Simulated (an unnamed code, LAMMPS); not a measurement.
# Glassy 76SiO2-9BaO-7SrO-4Li2O-4ZrO2 (mol %) (128 atoms): where an added charge goes, part 3 of 4

Does an extra electron or hole in glassy 76SiO2-9BaO-7SrO-4Li2O-4ZrO2 (mol %) (128 atoms) stay spread out, or do the atoms trap it?

unnamed code; Kohn-Sham DFT, PBE, PAW (set soft_2), plane waves.

The cell: 34 Si, 4 Ba, 3 Sr, 4 Li, 2 Zr and 81 O. The quench rate of 30 K/ps is orders of magnitude faster than experiment. The network of bonds at the start is that of the classical potential that made the cell. Only the Γ point is sampled, in a cell whose shortest periodic width is 12 Å. Spin–orbit coupling is left out.

So far. Step 6 (An extra electron, atoms relaxed): The relaxation converged after 5 steps, 0.0206 eV below its start, with a largest force component of 0.034 eV/Å. Step 6 (An extra electron, atoms relaxed): An extra electron, atoms relaxed: the energy stands 8.12 eV above that of the reference, with a moment of 0.45 μB. An odd electron should give 1 μB; this run ended with the carrier shared between both spins.

**7. An extra electron, levels at the relaxed geometry**

A single point at the new geometry gives levels and spin density.

input.yaml

```yaml
crystal:
  lattice:
    - [12.13478, 0.0, 0.0]
    - [0.0, 12.13478, 0.0]
    - [0.0, 0.0, 12.13478]
  atoms:
    - { symbol: Si, position: [0.93227, 0.67523, 0.68959] }
    - { symbol: Si, position: [0.40403, 0.31805, 0.59021] }
    - { symbol: Si, position: [0.98114, 0.08646, 0.22131] }
    - { symbol: Si, position: [0.66183, 0.30248, 0.04541] }
    - { symbol: Si, position: [0.18876, 0.07626, 0.6459] }
    - { symbol: Si, position: [0.68478, 0.77066, 0.1382] }
    [... 116 atom lines left out ...]
    - { symbol: O, position: [0.73807, 0.92874, 0.73307] }
    - { symbol: O, position: [0.87661, 0.82065, 0.43093] }
    - { symbol: O, position: [0.58773, 0.50421, 0.3611] }
    - { symbol: O, position: [0.83217, 0.69479, 0.5994] }
    - { symbol: O, position: [0.81306, 0.56871, 0.00248] }
    - { symbol: O, position: [0.23466, 0.68322, 0.99127] }
total_charge: -1
kpoints:
  mp_grid: { grid: [1, 1, 1] }
hamiltonian:
  xc: pbe
scf:
  occupations: { method: fermi_dirac, width: 0.01 }
  lower_state_search: "off"
output:
  forces: true
  stress: true
  populations: true
  dos:
    method: { smearing: { sigma: 0.1 } }
    de: 0.1
    projected: { site_lists: { Ba: [Ba], Li: [Li], O: [O], Si: [Si], Sr: [Sr] } }
  eigenvalues: true
  write_density: true
  write_potential: true
  volumetric_format: npy
magnetization:
  spin_polarized: true
  initial_magnetization: 1
```

Command:

```
dft run input.yaml --threads 4 --pin off --max-ram 8192MiB --backend cpu --events-out ev --progress --plain --runs-dir out
```

Numbers of over 12 decimals in the logs are rounded to 6 here.

Log:

```text
[...]
Crystal: 128 atoms, lattice volume = 1786.881 Å³
Basis set: ecut = 420 eV, 35033 PW (Γ), exchange–correlation on 180×180×180 points (8 copies of the dense FFT grid, shifted against one another)
Bands: 493, of which v1, the nominal top of the filled ones, is band 365 counted from 1 (364 counted from 0)
Symmetry: 1 space group operations
[...]
k-points: 1
[...]
Starting moments: Σ|m| = 1 μB on 128 of 128 sites
[...]
SCF iter   1: F=—  HF=-111413.376098 eV  |F-HF|=—  |Δ(HF+E_count)|=         —  Δρ=4.69e-2 (↑4.66e-2 ↓4.69e-2)  dr2=2.30e2  dr2_m=6.76e-2  M=1.000 μB ∫|m|=1.047 μB  β_m=1.00  ethr=3.10e-3  ⟨swp⟩=9.0  Hψ=5430  notcnv=0  defer=190
[...]
SCF iter  21: F=-111340.935747 eV  HF=-111340.935747 eV  |F-HF|=4.66e-10  |Δ(HF+E_count)|=   8.82e-9  Δρ=1.81e-7 (↑1.81e-7 ↓1.55e-7)  dr2=1.47e-9  dr2_m=1.59e-10  M=0.446 μB ∫|m|=0.465 μB  ethr=1.87e-12  ⟨swp⟩=5.5  Hψ=5191  notcnv=0
SCF 1 converged in 21 iterations: F = -111340.935747 eV  dr2 = 1.47e-9
[...]
SCF converged after 21 iterations
Magnetization: 0.4460 μB (364.7230 up, 364.2770 down)
Absolute magnetization: 0.4653 μB (∫|ρ↑−ρ↓|, with the PAW one-centre terms)
[...]
Per-site moments (μB) at R_I (Å): [(0.000699066, 0.655666), (0.000283107, 0.666774), (0.000525237, 0.661080), (0.000113084, 0.661115), (0.00100974, 0.665021), [...]
Free energy (F): -111340.935747 eV
[...]
Internal energy: -111340.923945 eV  (E = F + TS)
E sigma→0 (E₀):  -111340.929846 eV
Entropy (-TS):   -0.011802 eV (-0.092 meV/atom)
Fermi energy:    8.108505 eV
[...]
--- Forces (eV/Å), atoms counted from 1 ---
  atom   1  Si     0.01154335    -0.01536934    -0.00910666
  atom   2  Si     0.01241920     0.00366901    -0.00502024
  atom   3  Si    -0.00357731     0.00433125    -0.00183942
  atom   4  Si    -0.00627120     0.00111574    -0.00350664
  atom   5  Si     0.00048718     0.00309484    -0.00640784
  atom   6  Si    -0.01205301    -0.00400790     0.01989735
  atom   7  Si    -0.00220827     0.00090563     0.00617427
  atom   8  Si     0.00183168     0.00268572     0.00188696
  atom   9  Si    -0.01663049     0.01463265    -0.00741573
  atom  10  Si    -0.00649194    -0.00106629     0.00412595
  atom  11  Si    -0.00442238     0.01490488     0.01147021
  atom  12  Si     0.00596616    -0.00988420     0.00547506
  atom  13  Si    -0.01204525    -0.00062767    -0.00188152
  atom  14  Si    -0.00900548    -0.00697688    -0.02564968
[...]
atom 127  O     -0.00498693     0.00154448    -0.00751522
  atom 128  O     -0.00038736     0.00965586    -0.01101990
  max |Σ_I F_I| component: 9.35e-6 eV/Å
--- Stress (GPa, compression-positive) ---
       -0.009041      -0.346437      -0.042300
       -0.346437       0.639292       0.028408
       -0.042299       0.028407      -0.095766
  P = ⅓ Tr σ = 0.1782 GPa (1.782 kbar)
--- Band table (eV) ---
[...]
--- Löwdin populations: 128 sites ---
  site symbol       q [e]    m [muB]
     0     Si      2.2666     0.0051
     1     Si      2.2390     0.0022
     2     Si      2.2825     0.0033
[...]
127      O      7.0306     0.0012
  spilling = 0.013067 (of n_electrons = 729.000000)
```

Run time: 1.8 min. Hardware: 4 threads of AMD EPYC 7R13 (Zen 3), shared host; peak memory 4.8 GiB; 7.2 min of CPU time.

An extra electron, levels at the relaxed geometry: the energy stands 8.12 eV above that of the reference, with a moment of 0.45 μB. An odd electron should give 1 μB; this run ended with the carrier shared between both spins.

The levels nearest the highest filled one (over half full), pooled over k-points and spins:

```
level less the highest filled one (eV)  occupation
                                 -3.98           1
                                 -3.76           1
                                 -3.75           1
                                     0       0.723
                                0.0192       0.277
                                 0.502           0
                                 0.548           0
                                 0.554           0
```

Spin density in the ab plane at fractional z = 0.348, with atoms of Si and Ba and Zr and O within 0.2 Å of it.

Ten even steps from '0' (-0.29 × 1e-3 e/Å³) to '9' (4.79 × 1e-3 e/Å³), each cell a mean:
```
1111001100111000001110004994100000
1111012210011003300111001357510001
1222101110011004410111100048510011
1222101210011100000111100011100011
1111101110011110000111000000001111
1111000000011110000000000001111111
1100000000111100132000000001222111
1000010001110000011000000001111111
0000000001100000000011000000100000
0000000000000000000000000000000000
0000000001200000000000000011100000
0000000001210000000220000111211111
0000000000000000000010000011110110
1100000000000000010000000000000000
1000100001100000001110000000000000
0011100000100000011100000000000000
1110000001100000011000000000000000
0000000000000000000000000000000000
0000000000000000000000000000000000
0000011002200000000000000000000000
0111111001100000000000000000000000
0111111000000000000000000000000000
0111110000001000001100000000000220
0111100000111000001110001431000110
```
Columns run along a (12.1 Å), rows up along b (12.1 Å). Atoms in or near the plane, at fractional coordinates: Si at (0.89, 0.48), Ba at (0.21, 0.89), Zr at (0.78, 0.94), O at (0.50, 0.70), O at (0.30, 0.53), O at (0.46, 0.91), O at (0.59, 0.50).

**8. Neutral at the geometry of the electron**

The neutral cell at the new geometry gives the energy of that geometry without the charge.

input.yaml

```yaml
crystal:
  lattice:
    - [12.13478, 0.0, 0.0]
    - [0.0, 12.13478, 0.0]
    - [0.0, 0.0, 12.13478]
  atoms:
    [... the 128 atom lines of step 7 ...]
kpoints:
  mp_grid: { grid: [1, 1, 1] }
hamiltonian:
  xc: pbe
scf:
  occupations: { method: fixed }
output:
  forces: true
  stress: true
  populations: true
  dos:
    method: { smearing: { sigma: 0.1 } }
    de: 0.1
    projected: { site_lists: { Ba: [Ba], Li: [Li], O: [O], Si: [Si], Sr: [Sr] } }
  eigenvalues: true
```

Log:

```text
[...]
Crystal: 128 atoms, lattice volume = 1786.881 Å³
Basis set: ecut = 420 eV, 35033 PW (Γ), exchange–correlation on 180×180×180 points (8 copies of the dense FFT grid, shifted against one another)
Bands: 492, of which v1, the nominal top of the filled ones, is band 364 counted from 1 (363 counted from 0)
Symmetry: 1 space group operations
[...]
k-points: 1
[...]
SCF iter   1: F=—  HF=-111349.025517 eV  |F-HF|=—  |Δ(HF+E_count)|=         —  Δρ=2.06e-3  dr2=1.06e-1  ethr=1.77e-3  ⟨swp⟩=5.0  Hψ=1922  notcnv=0  defer=124
[...]
SCF iter   8: F=—  HF=-111349.035277 eV  |F-HF|=—  |Δ(HF+E_count)|=   1.39e-6  Δρ=6.27e-6  dr2=6.24e-7  ethr=2.55e-10  ⟨swp⟩=2.0  Hψ=717  notcnv=0  defer=121
SCF iter   9: F=-111349.035277 eV  HF=-111349.035277 eV  |F-HF|=1.96e-8  |Δ(HF+E_count)|=   9.39e-8  Δρ=1.63e-6  dr2=4.62e-8  ethr=1.37e-11  ⟨swp⟩=19.0  Hψ=4002  notcnv=0
SCF 1 converged in 9 iterations: F = -111349.035277 eV  dr2 = 4.62e-8
[...]
SCF converged after 9 iterations
Free energy (F): -111349.035277 eV
[...]
Internal energy: -111349.035277 eV  (E = F + TS)
E sigma→0 (E₀):  -111349.035277 eV
Fermi energy:    4.391871 eV
[...]
Σ components = -111349.035277   (vs F -111349.035277, Δ=0.00e0)
--- Forces (eV/Å), atoms counted from 1 ---
  atom   1  Si     0.04493012    -0.24353874    -0.02627976
  atom   2  Si     0.05680273     0.08050317    -0.00310882
  atom   3  Si     0.00348223     0.14248806    -0.08965999
  atom   4  Si    -0.02549904    -0.01699795     0.01104630
[...]
atom 128  O     -0.04628810     0.09851779    -0.04451817
  max |Σ_I F_I| component: 1.61e-5 eV/Å
--- Stress (GPa, compression-positive) ---
       -0.210214      -0.330243      -0.032303
       -0.330242       0.419366       0.013657
       -0.032301       0.013657      -0.251761
  P = ⅓ Tr σ = -0.0142 GPa (-0.142 kbar)
--- Band table (eV) ---
[...]
--- Löwdin populations: 128 sites ---
  site symbol       q [e]
     0     Si      2.2562
     1     Si      2.2320
     2     Si      2.2734
[...]
127      O      7.0259
  spilling = 0.013003 (of n_electrons = 728.000000)
```

The job ended after 29 s (4 threads; peak memory 2.9 GiB).

Neutral at the geometry of the electron: the energy stands 0.0215 eV above that of the reference.

**9. An extra hole, atoms held**

The electron count changes by one with the atoms held: a vertical process, on a uniform background, with spin and a narrow Fermi–Dirac smearing. Its energy against the neutral cell hangs on the program's zero of potential.

input.yaml, as its differences from that of step 8:

```diff
@@ -6,3 +6,4 @@
   atoms:
-    [... the 128 atom lines of step 7 ...]
+    [... the 128 atom lines of step 4 ...]
+total_charge: 1
 kpoints:
@@ -12,3 +13,4 @@
 scf:
-  occupations: { method: fixed }
+  occupations: { method: fermi_dirac, width: 0.01 }
+  lower_state_search: "off"
 output:
@@ -22 +24,7 @@
   eigenvalues: true
+  write_density: true
+  write_potential: true
+  volumetric_format: npy
+magnetization:
+  spin_polarized: true
+  initial_magnetization: 1
```

Log:

```text
[...]
Crystal: 128 atoms, lattice volume = 1786.881 Å³
Basis set: ecut = 420 eV, 35033 PW (Γ), exchange–correlation on 180×180×180 points (8 copies of the dense FFT grid, shifted against one another)
Bands: 492, of which v1, the nominal top of the filled ones, is band 364 counted from 1 (363 counted from 0)
Symmetry: 1 space group operations
[...]
k-points: 1
[...]
Starting moments: Σ|m| = 1 μB on 128 of 128 sites
[...]
SCF iter   1: F=—  HF=-111429.079067 eV  |F-HF|=—  |Δ(HF+E_count)|=         —  Δρ=5.00e-2 (↑4.91e-2 ↓5.00e-2)  dr2=2.41e2  dr2_m=5.47e-1  M=1.000 μB ∫|m|=1.054 μB  β_m=1.00  ethr=3.10e-3  ⟨swp⟩=8.0  Hψ=5138  notcnv=0  defer=189
[...]
SCF iter   4: F=—  HF=-111362.800409 eV  |F-HF|=—  |Δ(HF+E_count)|=    8.45e0  Δρ=1.41e-2 (↑1.15e-2 ↓1.41e-2)  dr2=3.51e1  dr2_m=1.18e-1  M=1.000 μB ∫|m|=1.061 μB  β_m=0.30  ethr=3.10e-3  ⟨swp⟩=4.0  Hψ=1282  notcnv=0  defer=248
[...]
SCF iter  16: F=—  HF=-111353.043268 eV  |F-HF|=—  |Δ(HF+E_count)|=   8.94e-2  Δρ=7.69e-3 (↑1.74e-3 ↓7.69e-3)  dr2=2.70e0  dr2_m=1.71e-1  M=1.000 μB ∫|m|=1.097 μB  β_m=0.30  ethr=1.53e-4  ⟨swp⟩=2.0  Hψ=787  notcnv=0  defer=242
[...]
spin-set hold released at iteration 16 (site moments' squared step at or under half its running peak, from the soft ceiling on): the magnetisation degrees of freedom join the quasi-Newton model from the next iteration; the mixer history was flushed
SCF iter  17: F=—  HF=-111353.011370 eV  |F-HF|=—  |Δ(HF+E_count)|=   3.19e-2  Δρ=1.17e-2 (↑1.73e-3 ↓1.17e-2)  dr2=4.29e0  dr2_m=4.75e-1  M=0.782 μB ∫|m|=0.955 μB  β_m=0.19  ethr=1.53e-4  ⟨swp⟩=2.0  Hψ=1330  notcnv=0  defer=242
[...]
SCF iter  20: F=—  HF=-111352.983820 eV  |F-HF|=—  |Δ(HF+E_count)|=   8.63e-2  Δρ=8.13e-3 (↑1.18e-3 ↓8.13e-3)  dr2=2.24e0  dr2_m=2.42e-1  M=0.788 μB ∫|m|=0.969 μB  β_m=0.11  ethr=3.88e-5  ⟨swp⟩=4.0  Hψ=1004  notcnv=0  defer=242  recentre
[...]
SCF iter  45: F=-111352.895490 eV  HF=-111352.895490 eV  |F-HF|=1.15e-8  |Δ(HF+E_count)|=   3.06e-8  Δρ=6.93e-7 (↑1.93e-7 ↓6.93e-7)  dr2=1.61e-8  dr2_m=2.52e-9  M=1.000 μB ∫|m|=1.098 μB  β_m=0.19  ethr=1.18e-11  ⟨swp⟩=6.5  Hψ=5554  notcnv=0
SCF iter  46: F=-111352.895490 eV  HF=-111352.895490 eV  |F-HF|=3.74e-9  |Δ(HF+E_count)|=  8.15e-10  Δρ=3.74e-7 (↑1.23e-7 ↓3.74e-7)  dr2=5.16e-9  dr2_m=6.35e-10  M=1.000 μB ∫|m|=1.098 μB  ethr=2.21e-12  ⟨swp⟩=5.0  Hψ=4434  notcnv=0
SCF 1 converged in 46 iterations: F = -111352.895490 eV  dr2 = 5.16e-9
[...]
SCF converged after 46 iterations
Magnetization: 0.9997 μB (363.9999 up, 363.0001 down)
Absolute magnetization: 1.0986 μB (∫|ρ↑−ρ↓|, with the PAW one-centre terms)
[...]
Per-site moments (μB) at R_I (Å): [(-1.3407181827643474e-5, 0.654196), (3.866808969319229e-5, 0.666176), (-2.5788293155470595e-6, 0.661441), (-3.142492736008089e-5, 0.661341), (-1.8759601763946266e-6, 0.663734), [...]
Free energy (F): -111352.895490 eV
[...]
Internal energy: -111352.878704 eV  (E = F + TS)
E sigma→0 (E₀):  -111352.887097 eV
Entropy (-TS):   -0.016787 eV (-0.131 meV/atom)
Fermi energy:    3.663976 eV
[...]
Σ components = -111352.895490   (vs F -111352.895490, Δ=0.00e0)
--- Forces (eV/Å), atoms counted from 1 ---
  atom   1  Si     0.01276015     0.15582707    -0.06711360
  atom   2  Si    -0.13164327    -0.12060272    -0.02428709
  atom   3  Si     0.21609375     0.04755405    -0.13761477
  atom   4  Si    -0.16979735    -0.01359657     0.12031966
[...]
atom 128  O     -0.05905392    -0.04849504     0.00313528
  max |Σ_I F_I| component: 4.55e-5 eV/Å
--- Stress (GPa, compression-positive) ---
        0.264938      -0.353312       0.027993
       -0.353311       1.025819      -0.060082
        0.027994      -0.060082       0.395451
  P = ⅓ Tr σ = 0.5621 GPa (5.621 kbar)
--- Band table (eV) ---
[...]
--- Löwdin populations: 128 sites ---
  site symbol       q [e]    m [muB]
     0     Si      2.2510    -0.0003
     1     Si      2.2289    -0.0001
     2     Si      2.2686    -0.0004
[...]
127      O      7.0210     0.0082
  spilling = 0.012886 (of n_electrons = 727.000000)
```

Wall time 2.3 min (4 threads); peak memory 4.8 GiB.

An extra hole, atoms held: the energy stands 3.84 eV below that of the reference, with a moment of 1.00 μB.

The levels nearest the highest filled one (over half full), pooled over k-points and spins:

```
level less the highest filled one (eV)  occupation
                                -0.061       0.999
                               -0.0173       0.953
                               -0.0102       0.909
                                     0       0.782
                                0.0187       0.357
                                  4.53           0
                                  4.54           0
                                  4.90           0
```

Spin density in the ab plane at fractional z = 0.348, with atoms of Si and Ba and Zr and O within 0.2 Å of it.

Ten even steps from '0' (-0.04 × 1e-2 e/Å³) to '9' (5.69 × 1e-2 e/Å³), each cell a mean:
```
0000000000000000000000000000000000
0000000000000000000000000000000000
0000000000000000000000000000000000
0000000000000000000000000000000000
0000000000000000000000000000000000
0000000000000000000000000000000000
0000037200000000000000000000000000
0000149300000000000000000000000000
0000000000000000000000000000000000
0000000000000000000000000000000000
0000000002300000000000000000000000
0000000001300000000000000000000000
0000000000100000000000000000000000
0000000000000000000000000000000000
0000000000000000000000000000000000
0000000000000000000000000000000000
0000000000000000000000000000000000
0000000000000000000000000000000000
0000000000000000000000000000000000
0000000000000000000000000000000000
0000000000000000000000000000000000
0000000000000000000000000000000000
0000000000000000000000000000002300
0000000000000000000000000000000000
```
Columns run along a (12.1 Å), rows up along b (12.1 Å). Atoms in or near the plane, at fractional coordinates: Si at (0.89, 0.48), Ba at (0.22, 0.89), Zr at (0.78, 0.94), O at (0.50, 0.70), O at (0.30, 0.53), O at (0.46, 0.91), O at (0.59, 0.50).

**10. An extra hole, atoms relaxed**

The atoms now respond to the charge; the energy gained comes from screening by the atoms, from trapping if the charge localises, and from any strain left in the reference.

Input and log are left out; they have the form of those shown for this kind of step.

It took 6.3 min on 4 threads of AMD EPYC 7R13 (Zen 3), shared host; peak memory 4.7 GiB.

The relaxation converged after 9 steps, 0.259 eV below its start, with a largest force component of 0.047 eV/Å.

An extra hole, atoms relaxed: the energy stands 4.10 eV below that of the reference, with a moment of 1.00 μB.

**11. An extra hole, levels at the relaxed geometry**

A single point at the new geometry gives levels and spin density.

Input and log are left out; they have the form of those shown for this kind of step.

The job ended after 2 min (4 threads of AMD EPYC 7R13 (Zen 3), shared host; peak memory 4.8 GiB).

An extra hole, levels at the relaxed geometry: the energy stands 4.10 eV below that of the reference, with a moment of 1.00 μB.

(Continued in part 4 of 4.)

[Logs are printed without paths, hosts, clocks, repeated set-up lines and the standing remarks that a program may print on its own settings, such as how far it seeks lower states.]

[Hosts, paths, dates, database ids (printed as entryN), source tags and the programs' standing remarks are cut or masked in the printed files.]
